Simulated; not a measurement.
# One crystal, many levels of theory: LiNbO3 (R3c)

Wanted: a ladder of band gaps for LiNbO3 (R3c), from density functionals to G0W0.

Program: an electronic-structure code. Level of theory: density functionals, hybrids and G0W0, plane waves, PAW. Results are calculated unless marked as measured.

### 1. The structure

Symmetry: R3c, No. 161, trigonal system. Conventional cell: a = 5.152 Å, b = 5.152 Å, c = 13.869 Å, α = 90.00°, β = 90.00°, γ = 120.00°. Nearest to Li lie 6 O at 2.07 to 2.24 Å. Nb has 6 O at 1.88 to 2.13 Å nearest. O has 2 Nb at 1.88 to 2.13 Å and 2 Li at 2.07 to 2.24 Å nearest. Farther neighbours and most contacts between anions are not listed.

As a file:

```cif
data_structure
_symmetry_space_group_name_H-M 'R3c:H'
_symmetry_Int_Tables_number 161
_cell_length_a 5.1516
_cell_length_b 5.1516
_cell_length_c 13.8690
_cell_angle_alpha 90.000
_cell_angle_beta 90.000
_cell_angle_gamma 120.000
_cell_volume 318.76
loop_
_atom_site_label
_atom_site_type_symbol
_atom_site_symmetry_multiplicity
_atom_site_Wyckoff_symbol
_atom_site_fract_x
_atom_site_fract_y
_atom_site_fract_z
_atom_site_occupancy
Li1 Li 6 a 0.66667 0.33333 0.05183 1
Nb1 Nb 6 a 0.66667 0.33333 0.33328 1
O1 O 18 b 0.01050 0.38222 0.26991 1
```

The cell and positions come from the Crystallography Open Database and are kept as given unless a step says otherwise.

The logs state that the PAW files were generated under PBE.

### 2. PBE on the 6×6×6 mesh

Levels along a band path and on the mesh show where this functional puts the band edges.

This step: DFT, PBE, plane waves, PAW; PAW set soft_1.

input.yaml

```yaml
crystal:
  lattice:
    - [2.5758, 1.4871388234, 4.623]
    - [-2.5758, 1.4871388234, 4.623]
    - [0.0, -2.9742776468, 4.623]
  atoms:
    - { symbol: Li, position: [0.2815, 0.2815, 0.2815] }
    - { symbol: Li, position: [0.7815, 0.7815, 0.7815] }
    - { symbol: Nb, position: [5.5e-05, 5.5e-05, 5.5e-05] }
    - { symbol: Nb, position: [0.500055, 0.500055, 0.500055] }
    - { symbol: O, position: [0.11231, 0.35836, 0.71959] }
    - { symbol: O, position: [0.71959, 0.11231, 0.35836] }
    - { symbol: O, position: [0.35836, 0.71959, 0.11231] }
    - { symbol: O, position: [0.21959, 0.85836, 0.61231] }
    - { symbol: O, position: [0.85836, 0.61231, 0.21959] }
    - { symbol: O, position: [0.61231, 0.21959, 0.85836] }
kpoints:
  mp_grid: { grid: [6, 6, 6] }
  band_path:
    path:
      - [[0.0, 0.0, 0.0], [-0.5, -0.5, -0.5], [-0.5, -0.23565315, -0.76434685]]
      - [[-0.23565315, 0.23565315, -0.5], [0.0, 0.0, -0.5], [0.0, 0.0, 0.0], [0.0, 0.36782657, -0.36782657]]
      - [[-0.36782657, 0.0, -0.63217343], [-0.5, 0.0, -0.5], [0.0, 0.0, 0.0]]
    npoints: 10
hamiltonian:
  xc: pbe
  pseudopotentials: { kind: paw, paw: { folder: soft_1 } }
scf:
  occupations: { method: fermi_dirac, width: 0.02 }
  n_extra_bands: 7
output:
  eigenvalues: true
  forces: true
  stress: true
  write_density: true
  write_potential: true
  elf: true
  volumetric_format: npy
```

Started as:

```bash
> dft run input.yaml --threads 4 --pin off --max-ram 138240MiB --backend cuda --events-out ev --progress --plain --runs-dir out --devices 1 --max-vram 26GiB
```

Numbers of over 12 decimals in the logs are rounded to 6 here.

Log:

```text
scf.n_extra_bands = 7 over 34 filled bands (N_el = 68.0): the run solves 41 bands
GPUs: using 1 of 1 available (devices: 1).
Engine: dft, x86_64-unknown-linux-gnu
Pseudopotentials: kind: paw
Pseudopotential: Li, paw, valence charge 3, recommended cutoff 420 eV (normal), soft_1/Li.paw
Pseudopotential: Nb, paw, valence charge 13, recommended cutoff 420 eV (normal), soft_1/Nb.paw
Pseudopotential: O, paw, valence charge 6, recommended cutoff 420 eV (normal), soft_1/O.paw
Functional definition: PBE
  parameter kappa = 0.804
  parameter beta = 0.066725
  exchange = pbe_x(kappa = kappa, mu = beta*pi^2/3)
  correlation = pbe_c(beta = beta)
device memory: the entry about to start is reckoned to put 2.3 GiB on a device that reports 51.9 GiB free (of which the cap on the GPU budget leaves the run 26.0 GiB)
GPU FFT provider: cuFFT
GPU libraries: cuBLAS 13.8.2, cuFFT 12.4.0, cuSOLVER 12.3.4
Crystal: 10 atoms, lattice volume = 106.252 Å³
Basis set: ecut = 420 eV, 2091 PW (Γ), exchange–correlation on 80×80×80 points (8 copies of the dense FFT grid, shifted against one another)
Bands: 41, of which v1, the nominal top of the filled ones, is band 34 counted from 1 (33 counted from 0)
Symmetry: 6 space group operations
Space group: R3c (ITA 161), of the structure as read, at distance tolerance 4.7e-5 Å
k-points: 32 of 216 (time reversal used)
Non-local potential: Li, projectors of the file, l = 0: 3, l = 1: 2, l = 2: 1
Non-local potential: Nb, projectors of the file, l = 0: 3, l = 1: 2, l = 2: 2, l = 3: 1
Non-local potential: O, projectors of the file, l = 0: 2, l = 1: 2, l = 2: 1
PAW form: soft (Blöchl's): semilocal exchange-correlation on the pseudo side does not see the compensation charge
PAW one-centre angular grid: Li, 110 points (default); XC on 96 Gauss nodes
PAW one-centre angular grid: Nb, 590 points (default); XC on 64 Gauss nodes
PAW one-centre angular grid: O, 110 points (default); XC on 64 Gauss nodes
Initial density: superposition of atomic densities (chi_scale 0.1, normalization cell, long waves kept (reshape's long-wave potential 0.00 eV rms))
Initial wavefunctions: pseudopotential atomic-orbital guess
GPU buffer pool allocated for 64000 grid points (all kernels)
GPU transforms: local potential and band sums: pruned to the plane-wave sphere, on 40×40×40
Functional: x = pbe(κ = 0.804, μ = 0.219515), c = pbe(β = 0.066725)
SCF iter   1: F=—  HF=-12931.260644 eV  |F-HF|=—  |Δ(HF+E_count)|=         —  Δρ=9.52e-2  dr2=9.95e0  ethr=3.10e-3  ⟨swp⟩=6.0  Hψ=4801  notcnv=0
preconditioner: auto → Resta (q_TF=auto, 2.533 Å⁻¹)  ε∞=5.6  [insulator: Δε(μ)=4.989 eV  Ē_g=11.660 eV  σ=0.020 eV  W_gap=1.00  n_scr=26 (ndim 8)  ℏωp=25.0 eV  f_vac=0.000  D(μ)=0.00/eV (n_scr^D=0)  ε∞_Penn≈5.6]
SCF iter   2: F=—  HF=-12929.565663 eV  |F-HF|=—  |Δ(HF+E_count)|=    1.69e0  Δρ=4.56e-2  dr2=9.24e-1  ethr=3.10e-3  ⟨swp⟩=3.0  Hψ=2662  notcnv=0  defer=32
SCF iter   3: F=—  HF=-12929.497947 eV  |F-HF|=—  |Δ(HF+E_count)|=   6.77e-2  Δρ=2.22e-2  dr2=2.85e-1  ethr=1.36e-3  ⟨swp⟩=2.1  Hψ=2063  notcnv=0  defer=32
SCF iter   4: F=—  HF=-12929.521189 eV  |F-HF|=—  |Δ(HF+E_count)|=   2.32e-2  Δρ=7.48e-3  dr2=3.52e-2  ethr=4.19e-4  ⟨swp⟩=2.0  Hψ=1472  notcnv=0  defer=32
SCF iter   5: F=—  HF=-12929.529241 eV  |F-HF|=—  |Δ(HF+E_count)|=   8.05e-3  Δρ=1.34e-3  dr2=1.47e-3  ethr=5.18e-5  ⟨swp⟩=2.1  Hψ=2036  notcnv=0  defer=32
SCF iter   6: F=—  HF=-12929.529612 eV  |F-HF|=—  |Δ(HF+E_count)|=   3.71e-4  Δρ=1.82e-4  dr2=5.02e-5  ethr=2.16e-6  ⟨swp⟩=2.2  Hψ=2015  notcnv=0  defer=32
SCF iter   7: F=—  HF=-12929.529722 eV  |F-HF|=—  |Δ(HF+E_count)|=   1.10e-4  Δρ=4.30e-5  dr2=2.79e-6  ethr=7.39e-8  ⟨swp⟩=2.0  Hψ=2035  notcnv=0  defer=32
SCF iter   8: F=—  HF=-12929.529725 eV  |F-HF|=—  |Δ(HF+E_count)|=   2.93e-6  Δρ=8.75e-6  dr2=1.00e-7  ethr=4.10e-9  ⟨swp⟩=2.3  Hψ=2218  notcnv=0  defer=32
SCF iter   9: F=-12929.529725 eV  HF=-12929.529725 eV  |F-HF|=2.72e-9  |Δ(HF+E_count)|=   1.32e-7  Δρ=1.92e-6  dr2=3.63e-9  ethr=1.47e-10  ⟨swp⟩=17.3  Hψ=14566  notcnv=0
SCF 1 converged in 9 iterations: F = -12929.529725 eV  dr2 = 3.63e-9
[...]
device memory: the entry about to start is reckoned to put 4.8 GiB on a device that reports 51.9 GiB free (of which the cap on the GPU budget leaves the run 26.0 GiB)
NSCF: frozen V_eff on 73 k-points, pencils in batches of 32, up to order 184
SCF converged after 9 iterations
Free energy (F): -12929.529725 eV
Harris-Foulkes:  -12929.529725 eV  (|F-HF|=2.72e-9)
Internal energy: -12929.529725 eV  (E = F + TS)
E sigma→0 (E₀):  -12929.529725 eV
Fermi energy:    9.028906 eV
--- Per-component energies (eV) ---
  E_band       = -524.420719
  E_kinetic    = 1794.687633
  E_local      = -4202.318052  (includes V_loc(G=0)·N_el)
  E_nonlocal   = 453.148334
  E_hartree    = 1466.288085
  E_xc         = -782.155970
  E_vxc        = -976.365612  (∫ρ·V_xc dr)
  E_paw        = -7185.270686  (= ΣΔE_a)
  E_vpaw       = -526.153574  (= ΣTr[D̂ρ^β])
  E_aug_tail   = 0.005261  (compensation charges beyond the density's cutoff)
  E_ewald      = -4473.914330
  E_smearing   = -0.000000  (= −TS)
  E_closure    = -0.000000  (closes the sum)
  Σ components = -12929.529725   (vs F -12929.529725, Δ=0.00e0)
--- Forces (eV/Å), atoms counted from 1 ---
  atom   1  Li     0.00000000    -0.00000000     0.00391590
  atom   2  Li     0.00000000     0.00000000     0.00391590
  atom   3  Nb    -0.00000000    -0.00000000    -0.07783207
  atom   4  Nb    -0.00000000    -0.00000000    -0.07783207
  atom   5  O     -0.18901621     0.07132350     0.02464257
  atom   6  O      0.03274014    -0.19935459     0.02464257
  atom   7  O      0.15627607     0.12803109     0.02464257
  atom   8  O     -0.15627607     0.12803109     0.02464257
  atom   9  O      0.18901621     0.07132350     0.02464257
  atom  10  O     -0.03274014    -0.19935459     0.02464257
  max |Σ_I F_I| component: 2.31e-5 eV/Å
--- Stress (GPa, compression-positive) ---
        4.711404       0.000000       0.000000
        0.000000       4.711404       0.000000
        0.000000       0.000000       4.496552
  P = ⅓ Tr σ = 4.6398 GPa (46.398 kbar)
--- Band table (eV; the first three rows and the last of 32) ---
  k-point 0: bands = [... 30 lower, 6.5392, 6.7577, 7.2278, 7.2278, 10.8491, 10.8491, 11.3181, 12.4303, ... 3 higher]
  k-point 1: bands = [... 30 lower, 6.7274, 6.8129, 7.0953, 7.1487, 10.8977, 10.9069, 11.3140, 12.3393, ... 3 higher]
  k-point 2: bands = [... 30 lower, 6.7561, 6.8951, 7.0117, 7.1490, 10.9324, 11.1583, 11.6527, 11.9713, ... 3 higher]
  k-point 31: bands = [... 30 lower, 6.9162, 6.9162, 6.9162, 6.9162, 11.9015, 11.9015, 12.1000, 12.1000, ... 3 higher]
```

Wall time 6.2 s (1 × NVIDIA H100 80GB HBM3 (shared by 3 runs) with 4 threads of AMD EPYC 7R13 (Zen 3), shared host); peak memory 0.96 GiB.

This step gave:

| Quantity | Value |
| --- | --- |
| pressure | 4.640 GPa |
| filled bands | 34 |
| gap | 3.585 eV |
| valence top at | k = (-0.150, -0.150, -0.150) |
| conduction bottom at | k = (-0.381, 0.000, -0.619) |
| least direct gap | 3.621 eV |

Over mesh and path the gap is 3.585 eV, from k = (-0.150, -0.150, -0.150) to k = (-0.381, 0.000, -0.619). The least direct gap found is 3.621 eV, at k = Γ. On the 6×6×6 mesh alone the same run gives 3.609 eV, so that mesh misses an edge of PBE: 3.609 − 3.585 = +0.024 eV. The pressure in this cell is 5 GPa; the cell is kept.

### 3. PBE+SOC on the 6×6×6 mesh

This run has two-component orbitals with spin-orbit coupling.

This step: DFT, PBE with spin-orbit coupling, plane waves, PAW; PAW set soft_1.

input.yaml

```yaml
crystal:
  lattice:
    - [2.5758, 1.4871388234, 4.623]
    - [-2.5758, 1.4871388234, 4.623]
    - [0.0, -2.9742776468, 4.623]
  atoms:
    - { symbol: Li, position: [0.2815, 0.2815, 0.2815] }
    - { symbol: Li, position: [0.7815, 0.7815, 0.7815] }
    - { symbol: Nb, position: [5.5e-05, 5.5e-05, 5.5e-05] }
    - { symbol: Nb, position: [0.500055, 0.500055, 0.500055] }
    - { symbol: O, position: [0.11231, 0.35836, 0.71959] }
    - { symbol: O, position: [0.71959, 0.11231, 0.35836] }
    - { symbol: O, position: [0.35836, 0.71959, 0.11231] }
    - { symbol: O, position: [0.21959, 0.85836, 0.61231] }
    - { symbol: O, position: [0.85836, 0.61231, 0.21959] }
    - { symbol: O, position: [0.61231, 0.21959, 0.85836] }
kpoints:
  mp_grid: { grid: [6, 6, 6] }
  band_path:
    path:
      - [0.0, 0.0, 0.0]
      - [-0.5, -0.5, -0.5]
      - [-0.5, -0.23565315, -0.76434685]
      - [-0.23565315, 0.23565315, -0.5]
      - [0.0, 0.0, -0.5]
      - [0.0, 0.36782657, -0.36782657]
      - [-0.36782657, 0.0, -0.63217343]
      - [-0.5, 0.0, -0.5]
      - [-0.15, -0.15, -0.15]
      - [-0.381043913, 0.0, -0.618956087]
    npoints: 1
hamiltonian:
  xc: pbe
  pseudopotentials: { kind: paw_fr, paw: { folder: soft_1 } }
scf:
  occupations: { method: fixed }
  n_extra_bands: 14
magnetization:
  noncollinear: true
  spin_orbit: true
output:
  eigenvalues: true
  forces: true
  stress: true
```

Log:

```text
[...]
GPUs: using 1 of 1 available (devices: 1).
[...]
non-collinear run that drives no moment, with spin-orbit: no starting moment large enough to seed its density (crystal.atoms[].spin), no starting occupations that ask for one, no magnetisation constraint and no magnetic field, so the semilocal B_xc is pinned to zero
[...]
GPU FFT provider: cuFFT
GPU libraries: cuBLAS 13.8.2, cuFFT 12.4.0, cuSOLVER 12.3.4
Crystal: 10 atoms, lattice volume = 106.252 Å³
Basis set: ecut = 420 eV, 2091 PW (Γ), exchange–correlation on 80×80×80 points (8 copies of the dense FFT grid, shifted against one another)
Bands: 82, of which v1, the nominal top of the filled ones, is band 68 counted from 1 (67 counted from 0)
Symmetry: 6 space group operations + 6 with time reversal
[...]
k-points: 32 of 216 (time reversal used)
[...]
atom   6  O      0.03221131    -0.19897877     0.02500086
  atom   7  O      0.15621502     0.12738520     0.02500086
  atom   8  O     -0.15621502     0.12738520     0.02500086
  atom   9  O      0.18842633     0.07159358     0.02500086
  atom  10  O     -0.03221131    -0.19897877     0.02500086
  max |Σ_I F_I| component: 9.60e-6 eV/Å
--- Stress (GPa, compression-positive) ---
        4.698798       0.000000       0.000000
        0.000000       4.698798       0.000000
        0.000000       0.000000       4.480063
  P = ⅓ Tr σ = 4.6259 GPa (46.259 kbar)
--- Band table (eV; the first three rows and the last of 32) ---
  k-point 0: bands = [... 64 lower, 7.2196, 7.2196, 7.2371, 7.2371, 10.8335, 10.8335, 10.8607, 10.8607, ... 10 higher]
  k-point 1: bands = [... 64 lower, 7.0949, 7.0956, 7.1464, 7.1537, 10.8537, 10.8800, 10.9301, 10.9427, ... 10 higher]
  k-point 2: bands = [... 64 lower, 7.0121, 7.0127, 7.1410, 7.1589, 10.8953, 10.9662, 11.1350, 11.1830, ... 10 higher]
  k-point 31: bands = [... 64 lower, 6.9263, 6.9263, 6.9322, 6.9322, 11.8889, 11.8889, 11.8889, 11.8889, ... 10 higher]
[key lines of the parts left out:]
SCF converged after 9 iterations
Magnetization: |M| = 0.0000 μB,  M = (+0.0000, +0.0000, +0.0000) μB
Free energy (F): -12931.540366 eV
Fermi energy:    7.246999 eV
```

Wall time 14 s (1 × NVIDIA H100 80GB HBM3 (shared by 3 runs) with 4 threads); peak memory 0.98 GiB; 26 s of CPU time.

This step gave:

* pressure: 4.626 GPa
* gap: 3.544 eV
* valence top at: k = (-0.150, -0.150, -0.150)
* conduction bottom at: k = (-0.381, 0.000, -0.619)
* least direct gap: 3.596 eV

Over mesh and listed points the gap is 3.544 eV, from k = (-0.150, -0.150, -0.150) to k = (-0.381, 0.000, -0.619). The least direct gap found is 3.596 eV, at k = Γ. On the 6×6×6 mesh alone the same run gives 3.572 eV, so that mesh misses an edge of PBE+SOC: 3.572 − 3.544 = +0.028 eV. The pressure in this cell is 5 GPa; the cell is kept. PBE+SOC against PBE: 3.544 − 3.585 = −0.041 eV, with the same mesh, set of files (read in its fully relativistic form for the spin-orbit run) and cutoff, and both edges at the same k points. The spin-orbit run sees mesh and listed points alone, so its gap is an upper bound: the coupling can move an edge off these points, the more so as this crystal has no centre of inversion, and the change over the zone, its sign included where it is small, is not known.

### 4. HSE06 on the 4×4×4 mesh

HSE06 mixes in a quarter of exact exchange at short range.

This step: DFT, HSE06, plane waves, PAW; PAW set soft_1.

input.yaml, as its differences from that of step 3:

```diff
@@ -17,3 +17,3 @@
 kpoints:
-  mp_grid: { grid: [6, 6, 6] }
+  mp_grid: { grid: [4, 4, 4] }
   band_path:
@@ -32,13 +32,8 @@
 hamiltonian:
-  xc: pbe
-  pseudopotentials: { kind: paw_fr, paw: { folder: soft_1 } }
+  xc: hse06
+  pseudopotentials: { kind: paw, paw: { folder: soft_1 } }
 scf:
   occupations: { method: fixed }
-  n_extra_bands: 14
-magnetization:
-  noncollinear: true
-  spin_orbit: true
+  n_extra_bands: 7
 output:
   eigenvalues: true
-  forces: true
-  stress: true
```

Log:

```text
[...]
GPUs: using 1 of 1 available (devices: 1).
[...]
davidson cushion auto → on  (no smearing: the cushion is to keep the highest requested band from converging to the state above it; pin scf.eigensolver.cushion to override)
[...]
GPU FFT provider: cuFFT
GPU libraries: cuBLAS 13.8.2, cuFFT 12.4.0, cuSOLVER 12.3.4
Crystal: 10 atoms, lattice volume = 106.252 Å³
Basis set: ecut = 420 eV, 2091 PW (Γ)
[...]
Fermi energy:    6.124779 eV
[...]
--- Band table (eV; the first three rows and the last of 13) ---
  k-point 0: bands = [... 30 lower, 5.3912, 5.5835, 6.1248, 6.1248, 11.1919, 11.1919, 11.6948, 12.9175, ... 3 higher]
  k-point 1: bands = [... 30 lower, 5.6132, 5.6846, 5.9099, 6.0373, 11.2461, 11.3701, 11.8487, 12.6389, ... 3 higher]
  k-point 2: bands = [... 30 lower, 5.8053, 5.8053, 5.8794, 5.8794, 11.5281, 11.5281, 12.4272, 12.4272, ... 3 higher]
  k-point 12: bands = [... 30 lower, 5.7785, 5.7785, 5.7785, 5.7785, 12.3614, 12.3614, 12.5671, 12.5671, ... 3 higher]
[key lines of the parts left out:]
Free energy (F): -12932.672287 eV
```

Wall time 23 s (1 × NVIDIA H100 80GB HBM3 (shared by 3 runs) with 4 threads); peak memory 1.4 GiB.

Numbers from this step:

| Item | Value |
| --- | --- |
| gap | 5.033 eV |
| valence top at | k = (-0.150, -0.150, -0.150) |
| conduction bottom at | k = (-0.381, 0.000, -0.619) |
| least direct gap | 5.067 eV |
| exact-exchange fraction | 0.25 |

Over mesh and listed points the gap is 5.033 eV, from k = (-0.150, -0.150, -0.150) to k = (-0.381, 0.000, -0.619). The least direct gap found is 5.067 eV, at k = Γ. On the 4×4×4 mesh alone the same run gives 5.067 eV, so that mesh misses an edge of HSE06: 5.067 − 5.033 = +0.034 eV. HSE06 against PBE: 5.033 − 3.585 = +1.448 eV. The runs also differ in mesh (6×6×6 and 4×4×4), so how much of this comes from the functional alone is not known.

### 5. HSE06+SOC on the 4×4×4 mesh

This step: DFT, HSE06 with spin-orbit coupling, plane waves, PAW; PAW set soft_1.

input.yaml, as its differences from that of step 4:

```diff
@@ -33,6 +33,9 @@
   xc: hse06
-  pseudopotentials: { kind: paw, paw: { folder: soft_1 } }
+  pseudopotentials: { kind: paw_fr, paw: { folder: soft_1 } }
 scf:
   occupations: { method: fixed }
-  n_extra_bands: 7
+  n_extra_bands: 14
+magnetization:
+  noncollinear: true
+  spin_orbit: true
 output:
```

Log:

```text
[...]
GPUs: using 1 of 1 available (devices: 1).
[...]
GPU FFT provider: cuFFT
GPU libraries: cuBLAS 13.8.2, cuFFT 12.4.0, cuSOLVER 12.3.4
Crystal: 10 atoms, lattice volume = 106.252 Å³
Basis set: ecut = 420 eV, 2091 PW (Γ)
Bands: 82, of which v1, the nominal top of the filled ones, is band 68 counted from 1 (67 counted from 0)
Symmetry: 6 space group operations + 6 with time reversal
[...]
--- Band table (eV; the first three rows and the last of 13) ---
  k-point 0: bands = [... 64 lower, 6.1165, 6.1165, 6.1352, 6.1352, 11.1769, 11.1769, 11.2039, 11.2039, ... 10 higher]
  k-point 1: bands = [... 64 lower, 5.9102, 5.9112, 6.0317, 6.0458, 11.2013, 11.2836, 11.3499, 11.3985, ... 10 higher]
  k-point 2: bands = [... 64 lower, 5.8774, 5.8774, 5.8879, 5.8879, 11.5104, 11.5104, 11.5434, 11.5434, ... 10 higher]
  k-point 12: bands = [... 64 lower, 5.7882, 5.7882, 5.7973, 5.7973, 12.3493, 12.3493, 12.3493, 12.3493, ... 10 higher]
[key lines of the parts left out:]
Magnetization: |M| = 0.0000 μB,  M = (+0.0000, +0.0000, +0.0000) μB
Free energy (F): -12930.729060 eV
Fermi energy:    6.135208 eV
```

The job ended after 79 s (1 × NVIDIA H100 80GB HBM3 (shared by 3 runs) with 4 threads; peak memory 2.5 GiB; 3.3 min of CPU time).

Numbers from this step:

- gap: 4.988 eV
- valence top at: k = (-0.150, -0.150, -0.150)
- conduction bottom at: k = (-0.381, 0.000, -0.619)
- least direct gap: 5.042 eV
- exact-exchange fraction: 0.25

Over mesh and listed points the gap is 4.988 eV, from k = (-0.150, -0.150, -0.150) to k = (-0.381, 0.000, -0.619). The least direct gap found is 5.042 eV, at k = Γ. On the 4×4×4 mesh alone the same run gives 5.025 eV, so that mesh misses an edge of HSE06+SOC: 5.025 − 4.988 = +0.037 eV. HSE06+SOC against HSE06: 4.988 − 5.033 = −0.045 eV, with the same mesh, set of files (read in its fully relativistic form for the spin-orbit run) and cutoff, and both edges at the same k points. The spin-orbit run sees mesh and listed points alone, so its gap is an upper bound: the coupling can move an edge off these points, the more so as this crystal has no centre of inversion, and the change over the zone, its sign included where it is small, is not known.

[end of part 1 of 2]

[Paths, hosts, dates, memory and timing lines, banners, echoed tables and standing remarks are left out of the program output.]

[Logs are printed without paths, hosts, clocks, repeated set-up lines and the standing remarks that a program may print on its own settings, such as how far it seeks lower states.]

[Runs of the session that timed out or met a known fault of the program may be left out.]

[Cells called generated may have been cut or substituted from an entry of the Crystallography Open Database or the Materials Project.]

[Hosts, paths, dates, database ids (printed as entryN), source tags and the programs' standing remarks are cut or masked in the printed files.]

[Where an RPA ε∞ is given, it is that of the G0W0 mesh and is not shown converged in it. Names of k-points follow the symmetry that the program found, which can be lower than the space group named. Band edges on a path are those of the sampled points; other points can move an edge, and change direct to indirect where valleys lie close.]

[Hybrid gaps are those of their k-mesh and are not shown converged in it.]
